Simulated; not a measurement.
# 2H-MoSSe bilayer (AA) in a perpendicular field, part 2 of 4

Wanted: the out-of-plane response of the 2H-MoSSe bilayer (AA). A positive field points along +c.

Plane-wave DFT, PBE-D3(BJ), built-in PAW (the session's first sound run).

So far. Step 2 (Relaxation): The lattice constant a goes from 3.250 to 3.215 Å.

## 3. Atoms held, field 0, start network

A sawtooth potential applies the field, turning back in the middle of the vacuum. With the dipole correction the typed value is the field outside the slab. The induced dipole is small, so the SCF threshold is tight.

The cell differs from the one that the last finished run ended in (c 50.636 → 28.066 Å).

Input file input.yaml:

```yaml
crystal:
  lattice:
    - [3.2146139644, 0.0, 0.0]
    - [-1.6073069822, 2.7839373565, 0.0]
    - [0.0, 0.0, 28.0661194744]
  atoms:
    - { symbol: Se, position: [0.3333333333, 0.6666666667, 0.320671335] }
    - { symbol: Mo, position: [0.0, 0.0, 0.3816046014] }
    - { symbol: S, position: [0.3333333333, 0.6666666667, 0.4361923438] }
    - { symbol: Se, position: [0.3333333333, 0.6666666667, 0.5637582222] }
    - { symbol: Mo, position: [0.0, 0.0, 0.6246659311] }
    - { symbol: S, position: [0.3333333333, 0.6666666667, 0.679328665] }
kpoints:
  mp_grid: { grid: [18, 18, 1] }
  band_path:
    path: [[0, 0, 0], [0.5, 0, 0], [0.33333333, 0.33333333, 0], [0, 0, 0]]
    npoints: 16
hamiltonian:
  xc: pbe
  dispersion: d3bj
scf:
  occupations: { method: fermi_dirac, width: 0.02585 }
  convergence: { dr2_threshold: 1.0e-10 }
efield:
  axis: 3
  dipole_correction: true
  ramp_position: 0.97
  ramp_width: 0.06
  amplitude: 0
output:
  dos: { projected: true, e_range: [-6, 5] }
  bader: true
  write_potential: true
  write_density: true
  volumetric_format: npy
  elf: true
```

The run is started by

```bash
dft run input.yaml --threads 4 --pin off --max-ram 6144MiB --backend cpu --events-out ev --progress --plain --runs-dir out
```

Numbers of over 12 decimals in the logs are rounded to 6 here.

The log of the run:

```text
[...]
Crystal: 6 atoms, lattice volume = 251.172 Å³
Basis set: ecut = 420 eV, 4989 PW (Γ)
Bands: 44, of which v1, the nominal top of the filled ones, is band 36 counted from 1 (35 counted from 0)
Symmetry: 6 space group operations
[...]
k-points: 37 of 324 (time reversal used)
[...]
SCF iter   1: F=—  HF=-22661.174725 eV  |F-HF|=—  |Δ(HF+E_count)|=         —  Δρ=4.41e-3  dr2=2.09e-1  ethr=1.77e-3  p=-0.090 e·Å  D=-6.46e-2 V/Å  ΔV_dip=1.81 eV  dr2_dipole=4.40e-2  V_vac-E_F(+/−)=5.64/3.83 eV  ⟨swp⟩=10.6  Hψ=7557  notcnv=0  defer=5
efield: sawtooth ramp at fractional position 0.9700 (set: `efield.ramp_position`, or a place that a band, a saddle search or an elastic batch's reference lends), width 0.0600; the density the first Hamiltonian is built on has a dipole p = -0.090 e·Å; the dipole correction subtracts the counter field D = -6.46e-2 V/Å, which shifts the + side's vacuum level by +1.81 eV against the − side's; the planar-averaged density in the ramp window peaks in size at 2.9e-5 e/Å³
[...]
SCF iter   2: F=—  HF=-22661.173928 eV  |F-HF|=—  |Δ(HF+E_count)|=   7.98e-4  Δρ=3.06e-3  dr2=1.05e-1  ethr=2.90e-4  p=-0.046 e·Å  D=-3.29e-2 V/Å  ΔV_dip=0.92 eV  dr2_dipole=3.26e-2  V_vac-E_F(+/−)=5.33/4.41 eV  ⟨swp⟩=3.1  Hψ=2648  notcnv=0  defer=91
[...]
SCF iter  14: F=-22661.167095 eV  HF=-22661.167095 eV  |F-HF|=7.64e-11  |Δ(HF+E_count)|=  4.73e-11  Δρ=5.84e-8  dr2=1.28e-11  ethr=1.00e-12  p=-0.072 e·Å  D=-5.16e-2 V/Å  ΔV_dip=1.45 eV  dr2_dipole=2.65e-12  V_vac-E_F(+/−)=5.51/4.06 eV  ⟨swp⟩=2.1  Hψ=3037  notcnv=0
SCF 1 converged in 14 iterations: F = -22661.167095 eV  dr2 = 1.28e-11
[...]
NSCF: frozen V_eff on 49 k-points
efield: sawtooth ramp at fractional position 0.9700 (kept from the solve that this one continues, or follows in the run), width 0.0600; the density the first Hamiltonian is built on has a dipole p = -0.072 e·Å; the dipole correction subtracts the counter field D = -5.16e-2 V/Å, which shifts the + side's vacuum level by +1.45 eV against the − side's; the planar-averaged density in the ramp window peaks in size at 9.9e-6 e/Å³
WARN: The output density's exchange-correlation potential varies sharply where the density is thin. Do not read a vacuum level from v_tot or v_xc, or from such a field of the output density. On a cell that repeats whose density bears no net charge and no dipole along the vacuum's axis use v_es (v_loc + v_h of the components); under efield.dipole_correction with no amplitude use v_es + v_field, which holds any externa [...]
SCF converged after 14 iterations
Free energy (F): -22661.167095 eV
[...]
Internal energy: -22661.167095 eV  (E = F + TS)
E sigma→0 (E₀):  -22661.167095 eV
Fermi energy:    2.847943 eV
Dipole field:    D = -0.051556 V/Å  (p = -0.071564 e·Å, saw-weighted, corrected)
Work function:   Φ+ = 5.5069 eV   Φ− = 4.0599 eV
Levels:          The Fermi level and band energies are counted from a zero that moves with the ramp; work functions are not
[...]
--- Band table (eV; the first three rows and the last of 37) ---
  k-point 0: bands = [... 32 lower, 1.2170, 1.2170, 1.7024, 2.3468, 4.5561, 4.5561, 4.8973, 4.8973, ... 4 higher]
  k-point 1: bands = [... 32 lower, 1.1517, 1.2004, 1.7358, 2.3252, 4.4707, 4.6103, 4.6900, 4.8542, ... 4 higher]
  k-point 2: bands = [... 32 lower, 0.9914, 1.1536, 1.7478, 2.2438, 4.2072, 4.3504, 4.5900, 4.8997, ... 4 higher]
  k-point 36: bands = [... 32 lower, -0.5124, 0.2475, 1.6684, 2.3518, 3.3477, 4.0339, 4.4416, 5.0360, ... 4 higher]
--- Bader charges: 6 sites ---
  site symbol  charge [e]  shift [e]
     0     Se     -0.4728     0.0005
     1     Mo      1.1027     0.0015
     2      S     -0.6356     0.0010
     3     Se     -0.4673     0.0005
     4     Mo      1.1027     0.0015
     5      S     -0.6298     0.0010
  estimated error of the sums over rays = 4.9e-4 e
```

Elapsed: 26 s, on 4 threads of Intel Xeon Platinum 8488C (Sapphire Rapids), shared host; peak memory 0.9 GiB; 99 s of CPU time.

Numbers from this step:

| Quantity | Value |
| --- | --- |
| gap on the k-mesh | 0.9959 eV |
| dipole along the normal | -0.07156 e·Å |
| gap along the path | 0.9959 eV |
| smallest direct gap along the path | 0.9959 eV |
| step between the vacuum levels | 1.447 eV |
| ionisation energy, upper face | 6.003 eV |
| electron affinity, upper face | 5.007 eV |
| ionisation energy, lower face | 4.556 eV |
| gap, the smaller of path and mesh | 0.9959 eV |

Running mean over a fixed 2.8 Å (it still follows the layers) of the planar mean; the ramp of the sawtooth is left out. Electron's electrostatic potential energy less the Fermi level against z:

| z (Å) | electron's electrostatic potential energy less the Fermi level (eV) |
| --- | --- |
| 3.5 | 4.06 |
| 4.0 | 4.06 |
| 4.5 | 4.06 |
| 5.0 | 4.06 |
| 5.5 | 4.05 |
| 6.0 | 4.00 |
| 6.5 | 3.81 |
| 7.0 | 2.96 |
| 7.5 | 1.27 |
| 8.0 | -0.605 |
| 8.5 | -2.49 |
| 9.0 | -5.13 |
| 9.5 | -8.76 |
| 10.0 | -10.6 |
| 10.5 | -11.0 |
| 11.0 | -11.4 |
| 11.5 | -11.0 |
| 12.0 | -8.09 |
| 12.5 | -4.20 |
| 13.0 | -1.63 |
| 13.5 | 0.367 |
| 14.0 | 1.41 |
| 14.5 | 0.900 |
| 15.0 | -0.694 |
| 15.5 | -2.59 |
| 16.0 | -5.75 |
| 16.5 | -9.06 |
| 17.0 | -10.1 |
| 17.5 | -10.5 |
| 18.0 | -10.7 |
| 18.5 | -9.59 |
| 19.0 | -5.93 |
| 19.5 | -2.35 |
| 20.0 | 8.2e-4 |
| 20.5 | 2.40 |
| 21.0 | 4.47 |
| 21.5 | 5.29 |
| 22.0 | 5.46 |
| 22.5 | 5.50 |
| 23.0 | 5.50 |
| 23.5 | 5.51 |
| 24.0 | 5.51 |
| 24.5 | 5.51 |

The density of states has structure finer than the step of the table below, so its rows give means over 0.25 eV, whole bins alone (the curve runs from -6 to 2.38 eV). Peaks (eV: height): -4.370: 15.5, -4.150: 12.6, -3.570: 9.36, -1.700: 9.15, 1.690: 11.4, 1.940: 9.69, 2.110: 9.17.

The density of states by energy, zero at the Fermi level of the run, which the smearing sets inside the gap; means over each step:

```
energy (eV)  density of states (states/eV a cell)
      -5.75                                  3.61
      -5.50                                  4.72
      -5.25                                  3.98
      -5.00                                  6.11
      -4.75                                  2.41
      -4.50                                  4.67
      -4.25                                  7.74
      -4.00                                  4.57
      -3.75                                  3.96
      -3.50                                  6.79
      -3.25                                  4.37
      -3.00                                  4.66
      -2.75                                  5.72
      -2.50                                  5.00
      -2.25                                  5.73
      -2.00                                  5.21
      -1.75                                  5.69
      -1.50                                  3.51
      -1.25                                  3.34
      -1.00                                  3.70
      -0.75                                  2.15
      -0.50                                 0.690
      -0.25                                     0
       0.00                                     0
       0.25                                     0
       0.50                                 0.991
       0.75                                  4.05
       1.00                                  2.72
       1.25                                  6.82
       1.50                                  6.14
       1.75                                  6.97
       2.00                                  7.40
       2.25                                  4.87
```

Projected DOS per atom over height of the atomic layer and energy from the Fermi level. Layers: Se Mo S Se Mo S from below.

Values in states/eV, 22 rows by 6 columns, each cell a mean:
```
0.47 0.93 0.43 0.63 2.47 0.91
0.50 1.62 0.84 0.69 2.55 0.47
0.69 2.61 0.74 0.57 1.78 0.29
0.61 2.31 0.36 0.09 0.18 0.03
0.67 1.77 0.32 0.03 0.06 0.01
0.00 0.00 0.00 0.00 0.00 0.00
0.00 0.00 0.00 0.00 0.00 0.00
0.00 0.01 0.01 0.06 0.46 0.13
0.00 0.01 0.01 0.36 1.65 0.57
0.10 0.75 0.32 0.60 1.26 0.70
0.39 1.62 0.61 0.92 0.73 0.52
0.50 1.01 0.49 1.32 1.09 0.96
1.21 0.93 0.60 1.04 0.61 0.88
1.26 1.05 0.89 0.45 0.86 0.72
1.03 0.55 0.88 0.46 0.81 0.67
0.47 0.88 0.73 1.02 1.35 1.48
0.52 0.88 0.71 0.58 0.59 0.66
1.08 1.30 1.42 1.27 1.28 1.51
0.54 0.54 0.59 0.30 0.22 0.25
1.19 1.20 1.49 0.43 0.33 0.41
0.35 0.27 0.28 1.13 1.38 1.38
0.46 0.38 0.47 0.88 0.72 0.52
```
Columns: height of the atomic layer (Å) from 9 to 19.1 (not evenly spaced); rows upwards: energy from the Fermi level (eV) from -5.96 to 2.32.

Electronic bands along the path, in eV, zero at the Fermi level of the run, which the smearing sets inside the gap:

```csv
point,band 33,band 34,band 35,band 36,band 37,band 38,band 39,band 40
Γ,-1.63,-1.63,-1.15,-0.50,1.71,1.71,2.05,2.05
halfway,-2.09,-1.87,-1.66,-1.18,0.73,1.22,1.37,1.86
M,-1.86,-1.78,-1.17,-1.11,1.01,1.40,1.70,2.08
halfway,-2.76,-2.38,-1.41,-0.73,0.89,1.57,1.70,2.11
K,-3.36,-2.60,-1.18,-0.50,0.50,1.19,1.59,2.19
halfway,-2.25,-1.89,-1.52,-1.09,0.52,1.15,1.19,1.60
Γ,-1.63,-1.63,-1.15,-0.50,1.71,1.71,2.05,2.05
```

ELF in the ca plane at fractional y = 0.667, with atoms of Se and S within 0.2 Å of it. It is the smooth field of the valence electrons, not physical close to the nuclei.

Ten even steps from '0' (0.00) to '9' (0.92), each cell a mean:
```
00000000000012233212321233210001233321232133
00000000000001233212321222100000123321232122
00000000001356777632224677641014677753222467
00000000014789877763137888984038987775224787
00000000136899733663247525995149973476325752
00000000136899733663247514995149962366325741
00000000024799877763237878994038986776224787
00000000001367777642224788762015777763222578
```
Columns run along c (16.0 Å, from fractional 0.12 to 0.69 of the cell), rows up along a (3.2 Å). Atoms in or near the plane, at fractional coordinates: Se at (0.32, 0.33), S at (0.44, 0.33), Se at (0.56, 0.33), S at (0.68, 0.33).

Electrostatic potential energy in the ca plane at fractional y = 0.667, with atoms of Se and S within 0.2 Å of it. With pseudopotentials it is smooth inside the atoms' cores, unlike the true potential.

Values in eV, 5 rows by 16 columns, each cell a mean:
```
  7   7   7   7   6   4  -1 -13   1   6   7   6   4  -2 -12   2
  7   7   7   7   6  -3  -2  -6  -1   2   7   5  -3  -2  -6  -1
  7   7   7   7   2 -13 -10   1 -20 -19   6  -1 -12  -8   1 -24
  7   7   7   7   0 -10 -11   2 -24 -23   6  -3  -8  -9   1 -27
  7   7   7   7   4 -10  -5  -3  -8  -5   7   3 -11  -3  -2  -9
```
Columns run along c (16.0 Å, from fractional 0.12 to 0.69 of the cell; values clipped at the 3rd and 97th percentile), rows up along a (3.2 Å). Atoms in or near the plane, at fractional coordinates: Se at (0.32, 0.33), S at (0.44, 0.33), Se at (0.56, 0.33), S at (0.68, 0.33).

Valence density in the ca plane at fractional y = 0.667, with atoms of Se and S within 0.2 Å of it. It is the smooth field of the valence electrons, not physical close to the nuclei.

Ten steps, logarithmic in the rise over the least value, from '0' (0 e/Å³) to '9' (27 e/Å³), each cell a mean:
```
00000000000000011112221111000000001111222111
00000000000000011112221110000000001111222111
00000000000001122211221221100000112221121222
00000000000012354321112333210001245432111233
00000000000013698421112323320001379842112332
00000000000013799521113323320001379842112332
00000000000012465321112333210001246532111233
00000000000001222211222222100000122221121222
```
Columns run along c (16.0 Å, from fractional 0.12 to 0.69 of the cell), rows up along a (3.2 Å). Atoms in or near the plane, at fractional coordinates: Se at (0.32, 0.33), S at (0.44, 0.33), Se at (0.56, 0.33), S at (0.68, 0.33).

The gap is 1.00 eV, with the valence edge 6.00 eV and the conduction edge 5.01 eV under the upper vacuum level.

## 4. Single point, field 0.03 V/Å

Edit input.yaml of step 3 so:

```diff
@@ -28,6 +28,4 @@
   ramp_width: 0.06
-  amplitude: 0
+  amplitude: 0.03
 output:
-  dos: { projected: true, e_range: [-6, 5] }
-  bader: true
   write_potential: true
@@ -35,2 +33 @@
   volumetric_format: npy
-  elf: true
```

The log of the run:

```text
[...]
Crystal: 6 atoms, lattice volume = 251.172 Å³
Basis set: ecut = 420 eV, 4989 PW (Γ)
Bands: 44, of which v1, the nominal top of the filled ones, is band 36 counted from 1 (35 counted from 0)
Symmetry: 6 space group operations
[...]
k-points: 37 of 324 (time reversal used)
[...]
k-point 0: bands = [... 32 lower, 1.2352, 1.2352, 1.6912, 2.3636, 4.5360, 4.5360, 4.8749, 4.8749, ... 4 higher]
  k-point 1: bands = [... 32 lower, 1.1698, 1.2129, 1.7279, 2.3424, 4.4505, 4.5905, 4.6676, 4.8314, ... 4 higher]
  k-point 2: bands = [... 32 lower, 1.0094, 1.1583, 1.7432, 2.2621, 4.1839, 4.3324, 4.5695, 4.8777, ... 4 higher]
  k-point 36: bands = [... 32 lower, -0.5275, 0.2636, 1.6469, 2.3699, 3.3264, 4.0522, 4.4216, 5.0159, ... 4 higher]
[key lines of the parts left out:]
SCF converged after 16 iterations
Free energy (F): -22661.165190 eV
Fermi energy:    2.846217 eV
Dipole field:    D = -0.039941 V/Å  (p = -0.055440 e·Å, saw-weighted, corrected)
```

The job ended after 24 s (4 threads; peak memory 0.86 GiB; 69 s of CPU time).

The dipole is -0.0554 e·Å, 0.0161 e·Å from its value without field, and the gap 0.956 eV.

## 5. Atoms held, field -0.03 V/Å

Edit input.yaml of step 4 so:

```diff
@@ -28,3 +28,3 @@
   ramp_width: 0.06
-  amplitude: 0.03
+  amplitude: -0.03
 output:
```

The log of the run:

```text
[...]
Crystal: 6 atoms, lattice volume = 251.172 Å³
Basis set: ecut = 420 eV, 4989 PW (Γ)
Bands: 44, of which v1, the nominal top of the filled ones, is band 36 counted from 1 (35 counted from 0)
Symmetry: 6 space group operations
[...]
k-points: 37 of 324 (time reversal used)
[...]
k-point 0: bands = [... 32 lower, 1.1987, 1.1987, 1.7133, 2.3303, 4.5763, 4.5763, 4.9198, 4.9198, ... 4 higher]
  k-point 1: bands = [... 32 lower, 1.1334, 1.1873, 1.7438, 2.3084, 4.4910, 4.6302, 4.7125, 4.8769, ... 4 higher]
  k-point 2: bands = [... 32 lower, 0.9733, 1.1481, 1.7528, 2.2257, 4.2305, 4.3683, 4.6105, 4.9218, ... 4 higher]
  k-point 36: bands = [... 32 lower, -0.4972, 0.2315, 1.6898, 2.3335, 3.3691, 4.0154, 4.4614, 5.0560, ... 4 higher]
[key lines of the parts left out:]
SCF converged after 15 iterations
Free energy (F): -22661.169484 eV
Fermi energy:    2.849670 eV
Dipole field:    D = -0.063171 V/Å  (p = -0.087685 e·Å, saw-weighted, corrected)
```

The job ended after 27 s (4 threads; peak memory 0.86 GiB).

The dipole is -0.0877 e·Å, -0.0161 e·Å from its value without field, and the gap 1.036 eV.

## 6. Atoms held, field 0.15 V/Å

Edit input.yaml of step 5 so:

```diff
@@ -26,5 +26,5 @@
   dipole_correction: true
-  ramp_position: 0.97
-  ramp_width: 0.06
-  amplitude: -0.03
+  ramp_position: 0.9555
+  ramp_width: 0.0837
+  amplitude: 0.15
 output:
```

The log of the run:

```text
[...]
Crystal: 6 atoms, lattice volume = 251.172 Å³
Basis set: ecut = 420 eV, 4989 PW (Γ)
Bands: 44, of which v1, the nominal top of the filled ones, is band 36 counted from 1 (35 counted from 0)
Symmetry: 6 space group operations
[...]
k-points: 37 of 324 (time reversal used)
[...]
k-point 0: bands = [... 32 lower, 1.3171, 1.3171, 1.6560, 2.4432, 4.4661, 4.4661, 4.7961, 4.7961, ... 4 higher]
  k-point 1: bands = [... 32 lower, 1.2515, 1.2677, 1.7107, 2.4234, 4.3798, 4.5218, 4.5886, 4.7514, ... 4 higher]
  k-point 2: bands = [... 32 lower, 1.0904, 1.1801, 1.7418, 2.3470, 4.1008, 4.2697, 4.4982, 4.8005, ... 4 higher]
  k-point 36: bands = [... 32 lower, -0.4885, 0.3397, 1.5721, 2.4517, 3.2520, 4.1347, 4.3513, 4.9449, ... 4 higher]
[key lines of the parts left out:]
SCF converged after 16 iterations
Free energy (F): -22661.162412 eV
Fermi energy:    2.849717 eV
Dipole field:    D = 0.006606 V/Å  (p = 0.009170 e·Å, saw-weighted, corrected)
```

Run time: 27 s. Hardware: 4 threads; peak memory 0.86 GiB; 70 s of CPU time.

The dipole is 0.00917 e·Å, 0.0807 e·Å from its value without field, and the gap 0.800 eV.

## 7. Atoms held, field 0.25 V/Å

Edit input.yaml of step 6 so:

```diff
@@ -28,3 +28,3 @@
   ramp_width: 0.0837
-  amplitude: 0.15
+  amplitude: 0.25
 output:
```

The log of the run:

```text
[...]
Crystal: 6 atoms, lattice volume = 251.172 Å³
Basis set: ecut = 420 eV, 4989 PW (Γ)
Bands: 44, of which v1, the nominal top of the filled ones, is band 36 counted from 1 (35 counted from 0)
Symmetry: 6 space group operations
[...]
k-points: 37 of 324 (time reversal used)
[...]
k-point 0: bands = [... 32 lower, 1.3789, 1.3789, 1.6225, 2.5063, 4.4038, 4.4038, 4.7267, 4.7267, ... 4 higher]
  k-point 1: bands = [... 32 lower, 1.2996, 1.3132, 1.6997, 2.4875, 4.3165, 4.4606, 4.5186, 4.6810, ... 4 higher]
  k-point 2: bands = [... 32 lower, 1.1515, 1.1834, 1.7452, 2.4135, 4.0270, 4.2125, 4.4347, 4.7324, ... 4 higher]
  k-point 36: bands = [... 32 lower, -0.4236, 0.3989, 1.5058, 2.5134, 3.1861, 4.1971, 4.2878, 4.8807, ... 4 higher]
[key lines of the parts left out:]
SCF converged after 17 iterations
Free energy (F): -22661.166027 eV
Fermi energy:    2.847823 eV
Dipole field:    D = 0.045508 V/Å  (p = 0.063168 e·Å, saw-weighted, corrected)
```

Wall time 23 s (4 threads); peak memory 0.86 GiB; 74 s of CPU time.

The dipole is 0.0632 e·Å, 0.135 e·Å from its value without field, and the gap 0.673 eV.

## 8. Atoms held, field -0.25 V/Å

Edit input.yaml of step 7 so:

```diff
@@ -28,4 +28,6 @@
   ramp_width: 0.0837
-  amplitude: 0.25
+  amplitude: -0.25
 output:
+  dos: { projected: true, e_range: [-6, 5] }
+  bader: true
   write_potential: true
@@ -33 +35,2 @@
   volumetric_format: npy
+  elf: true
```

The log of the run:

```text
[...]
Crystal: 6 atoms, lattice volume = 251.172 Å³
Basis set: ecut = 420 eV, 4989 PW (Γ)
Bands: 44, of which v1, the nominal top of the filled ones, is band 36 counted from 1 (35 counted from 0)
Symmetry: 6 space group operations
[...]
k-points: 37 of 324 (time reversal used)
[...]
k-point 36: bands = [... 32 lower, -0.3978, 0.1165, 1.8389, 2.1886, 3.5178, 3.8688, 4.5901, 5.0297, ... 4 higher]
--- Bader charges: 6 sites ---
  site symbol  charge [e]  shift [e]
     0     Se     -0.4607     0.0005
     1     Mo      1.1022     0.0015
     2      S     -0.6436     0.0010
     3     Se     -0.4588     0.0005
     4     Mo      1.1020     0.0015
     5      S     -0.6412     0.0010
  estimated error of the sums over rays = 4.8e-4 e
[key lines of the parts left out:]
SCF converged after 15 iterations
Free energy (F): -22661.201761 eV
Fermi energy:    2.856999 eV
Dipole field:    D = -0.148195 V/Å  (p = -0.205703 e·Å, saw-weighted, corrected)
```

Run time: 36 s. Hardware: 4 threads; peak memory 0.88 GiB.

The dipole is -0.206 e·Å, -0.134 e·Å from its value without field, and the gap 1.298 eV.

(Part 2 of 4 ends here.)

[Logs are printed without paths, hosts, clocks, repeated set-up lines and the standing remarks that a program may print on its own settings, such as how far it seeks lower states.]

[Hosts, paths, dates, database ids (printed as entryN), source tags and the programs' standing remarks are cut or masked in the printed files.]

[Maps of the electrostatic potential energy from the program leave out the sawtooth potential of an applied field or a dipole correction, so their vacuum need not be flat; planar profiles and work functions include it.]

[The density of states shown here was stored with 400 of the rows of the run's finer table, so its peaks can read low, often by over a quarter, or be missed, and its means over a window can be off by a tenth or more.]
